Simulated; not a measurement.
## What other settings do to the phonons of CdO (model cell, started as NiAs type)

Which inputs matter for the phonons of CdO (model cell, started as NiAs type), and which break the run?

Method: DFT PBEsol, scalar-relativistic, plane waves, PAW; PAW set soft_1.

This is a report of a sequence of runs, with most program output left out.

The structure was built from a prototype and need not be the compound's stable phase.

## Step 1: Starting point

Symmetry: P6_3/mmc, No. 194, hexagonal system. Conventional cell: a = 3.253 Å, b = 3.253 Å, c = 5.717 Å, α = 90.00°, β = 90.00°, γ = 120.00°. Nearest to Cd lie 6 O at 2.36 Å. Nearest to O lie 6 Cd at 2.36 Å. Farther neighbours and most contacts between anions are not listed.

## Step 2: Linear response at the zone centre

The cell comes from relaxations at this level that are not shown. The zone centre comes first: it holds the modes that light can see, as far as symmetry allows. No field response is asked, since the mesh shows no gap.

File input.yaml:

```yaml
crystal:
  lattice:
    - [3.2529767387, 0.0, 0.0]
    - [-1.6264883693, 2.8171604937, 0.0]
    - [0.0, 0.0, 5.7174310197]
  atoms:
    - { symbol: Cd, position: [0.0, 0.0, 0.0] }
    - { symbol: Cd, position: [0.0, 0.0, 0.5] }
    - { symbol: O, position: [0.3333333333, 0.6666666667, 0.25] }
    - { symbol: O, position: [0.6666666667, 0.3333333333, 0.75] }
kpoints:
  mp_grid: { grid: [15, 15, 8] }
hamiltonian:
  xc: pbesol
  pseudopotentials: { kind: paw, paw: { folder: soft_1 }, xc_functional: pbe }
scf:
  occupations: { method: methfessel_paxton, width: 0.2 }
output:
  eigenvalues: true
phonons:
  method: dfpt
```

Run with:

```bash
> dft run input.yaml --threads 4 --pin off --max-ram 10240MiB --backend cpu --events-out ev --progress --plain --runs-dir out
```

Run time: 100 s. Hardware: 4 threads of Arm Neoverse V1, shared host; peak memory 2.3 GiB; 6.3 min of CPU time.

Numbers from this step:

```yaml
volume_per_atom: 13.10 Å³
gap_on_the_k_mesh: 0 eV
sum_rule_residual_before_enforcement: 5.68e-5 eV/Å²
point_group: 6/mmm
highest_optical_mode_at_the_zone_centre_no_lo_to_term: 424.8 cm⁻¹
lowest_optical_zone_centre_mode: 58.84 cm⁻¹
```

Patterns of degenerate modes are one choice out of their space. The modes at Γ (shares of kinetic energy by element, %):

```
mode  frequency (cm⁻¹)  symmetry  Cd %  O %
   1               0.0  acoustic    88   12
   2               0.0  acoustic    88   12
   3               0.0  acoustic    88   12
   4              58.8       E2u   100    0
   5              58.8       E2u   100    0
   6             214.2       E2g     0  100
   7             214.2       E2g     0  100
   8             229.0       B2u   100    0
   9             247.8       E1u    12   88
  10             247.8       E1u    12   88
  11             250.5       A2u    12   88
  12             424.8       B1g     0  100
```

Displacements in mode 5 (58.8 cm⁻¹), the largest set to 1:
```
Cd1  1.00  0.00  0.00
Cd2 -1.00  0.00  0.00
O3   0.00  0.00  0.00
O4   0.00  0.00  0.00
```

Displacements in mode 9 (247.8 cm⁻¹), the largest set to 1:
```
Cd1 -0.14  0.00  0.00
Cd2 -0.14  0.00  0.00
O3   1.00  0.00  0.00
O4   1.00  0.00  0.00
```

Before it was imposed, the acoustic sum rule was missed by 5.7e-5 eV/Å². Small misses are needed for a sound result but don't prove that mesh and cutoff are converged. The lowest optical mode is real, 58.8 cm⁻¹.

## Step 3: Response at finite wavevector

Stability and thermal properties need the whole zone. Linear response on a 3×3×2 q mesh gives force constants as far as a supercell of that size would.

input.yaml: that of step 2 with these lines changed.

```diff
@@ -21 +21,9 @@
   method: dfpt
+  qmesh: [3, 3, 2]
+  temperatures: { t_max: 1000, t_step: 50 }
+  qpath:
+    path:
+      - [[0.0, 0.0, 0.0], [0.5, 0.0, 0.0], [0.33333333, 0.33333333, 0.0], [0.0, 0.0, 0.0], [0.0, 0.0, 0.5], [0.5, 0.0, 0.5], [0.33333333, 0.33333333, 0.5], [0.0, 0.0, 0.5]]
+      - [[0.5, 0.0, 0.5], [0.5, 0.0, 0.0]]
+      - [[0.33333333, 0.33333333, 0.5], [0.33333333, 0.33333333, 0.0]]
+    npoints: 10
```

Run time: 12 min. Hardware: 4 threads; peak memory 3.6 GiB.

Numbers from this step:

* sum-rule residual before enforcement: 5.47e-5 eV/Å²
* lowest frequency on the path: 0 cm⁻¹
* highest frequency on the path or at a solved wavevector: 442.8 cm⁻¹
* mean frequency: 213 cm⁻¹
* Debye temperature (second moment): 449 K
* logarithmic mean frequency: 178.8 cm⁻¹
* lowest mode on the q mesh (acoustic modes at Γ apart): 35.39 cm⁻¹
* zero-point energy per atom: 39.62 meV
* heat capacity at 300 K: 22.46 J/(mol atoms K)
* vibrational entropy at 300 K: 30.09 J/(mol atoms K)

Frequencies (cm⁻¹) solved at each irreducible wavevector; negative means imaginary. Frequencies by wavevector, by row:

```
q in reciprocal lattice units  star  mode 1  mode 2  mode 3  mode 4  mode 10  mode 11  mode 12
                        0 0 0     1       0       0       0    58.8    247.8    250.5    424.8
                     0 0 -0.5     1    35.4    35.4    35.4    35.4    236.8    423.3    423.3
                   0 0.3333 0     6    52.5    70.8    81.1   115.1    353.1    359.4    410.9
                0 0.3333 -0.5     6    74.5    74.5   118.3   118.3    284.1    398.3    398.3
              0.3333 0.3333 0     2    76.2   110.3   110.3   150.2      343      343    400.3
           0.3333 0.3333 -0.5     2     113     113   133.4   133.4    363.1      372      372
```

Symmetry leaves 6 wavevectors to solve. The lowest mode among them, the acoustic zeros apart, lies at q = (0, 0, -0.5) and is real, 35.4 cm⁻¹.

## Step 4: Test: a smaller cell

The change under test: a smaller cell. A smaller cell should stiffen most modes. Against the base run the input also has a 2×2×2 q mesh, a 16×16×8 k mesh and a cap on SCF iterations.

input.yaml: that of step 3 with these lines changed.

```diff
@@ -2,5 +2,5 @@
   lattice:
-    - [3.2529767387, 0.0, 0.0]
-    - [-1.6264883693, 2.8171604937, 0.0]
-    - [0.0, 0.0, 5.7174310197]
+    - [3.0903279018, 0.0, 0.0]
+    - [-1.5451639509, 2.676302469, 0.0]
+    - [0.0, 0.0, 5.4315594688]
   atoms:
@@ -11,3 +11,3 @@
 kpoints:
-  mp_grid: { grid: [15, 15, 8] }
+  mp_grid: { grid: [16, 16, 8] }
 hamiltonian:
@@ -17,2 +17,3 @@
   occupations: { method: methfessel_paxton, width: 0.2 }
+  max_iter: 50
 output:
@@ -21,3 +22,3 @@
   method: dfpt
-  qmesh: [3, 3, 2]
+  qmesh: [2, 2, 2]
   temperatures: { t_max: 1000, t_step: 50 }
```

The job ended after 4.4 min (4 threads; peak memory 2.1 GiB).

The run was cut off at the time limit after its SCF cycle had converged; no result of it is taken.

The program's message: “Warning:”

The fault put into the input: a cell 5 % too short on each side.

## Step 5: Test: first element's mass doubled

The change under test: first element's mass doubled. Force constants stay, and frequencies scale with the masses. Against the base run the input also has a 2×2×2 q mesh and a 16×16×8 k mesh.

input.yaml: that of step 4 with these lines changed.

```diff
@@ -2,5 +2,5 @@
   lattice:
-    - [3.0903279018, 0.0, 0.0]
-    - [-1.5451639509, 2.676302469, 0.0]
-    - [0.0, 0.0, 5.4315594688]
+    - [3.2529767387, 0.0, 0.0]
+    - [-1.6264883693, 2.8171604937, 0.0]
+    - [0.0, 0.0, 5.7174310197]
   atoms:
@@ -17,3 +17,2 @@
   occupations: { method: methfessel_paxton, width: 0.2 }
-  max_iter: 50
 output:
@@ -30 +29,2 @@
     npoints: 10
+  masses: [{ species: Cd, mass: 224.828 }]
```

Wall time 4.4 min (4 threads); peak memory 2.3 GiB.

The run was cut off at the time limit after its SCF cycle had converged; no result of it is taken.

The program's message: “Warning:”

## Step 6: Test: symmetry off

The change under test: symmetry off. The result should not change, only the cost. Against the base run the input also has no q mesh.

input.yaml, the sections that differ from step 5:

```yaml
crystal:
  lattice:
    - [3.2529767387, 0.0, 0.0]
    - [-1.6264883693, 2.8171604937, 0.0]
    - [0.0, 0.0, 5.7174310197]
  atoms:
    - { symbol: Cd, position: [0.0, 0.0, 0.0] }
    - { symbol: Cd, position: [0.0, 0.0, 0.5] }
    - { symbol: O, position: [0.3333333333, 0.6666666667, 0.25] }
    - { symbol: O, position: [0.6666666667, 0.3333333333, 0.75] }
  symmetry: { detect: false }
kpoints:
  mp_grid: { grid: [15, 15, 8] }
phonons:
  method: dfpt
# hamiltonian, scf, output: as in step 5
```

Elapsed: 4.2 min, on 4 threads; peak memory 4 GiB.

The run was cut off at the time limit after its SCF cycle had converged; no result of it is taken.

The program's message: “Warning:”

## Step 7: Summary of results

```
highest optical mode at the zone centre (no LO-TO term), base : 425 cm⁻¹
lowest optical zone-centre mode, base                         : 58.8 cm⁻¹
```

What this shows: With a smaller cell the run was stopped at its time limit after 263 s, which says nothing on the setting. With first element's mass doubled the run was stopped at its time limit after 263 s, which says nothing on the setting. With symmetry off the run was stopped at its time limit after 250 s, which says nothing on the setting. With no gap, or one that is small against the smearing, the frequencies hang on the k mesh and the smearing, most of all near Kohn anomalies. A semilocal functional can close a gap that the real compound would have, so the metallic treatment may be an artefact of the level. The PAW files were made for PBE and serve the other functionals too. A phonon run warned that its eigensolver left some bands unconverged in a pass. The starting cell was built on a prototype and not taken from a measurement, so the phase need not exist. These are harmonic frequencies at zero temperature: anharmonic shifts, linewidths and thermal expansion are left out.

[Logs are printed without paths, hosts, clocks, repeated set-up lines and the standing remarks that a program may print on its own settings, such as how far it seeks lower states.]

[Hosts, paths, dates, database ids (printed as entryN), source tags and the programs' standing remarks are cut or masked in the printed files.]
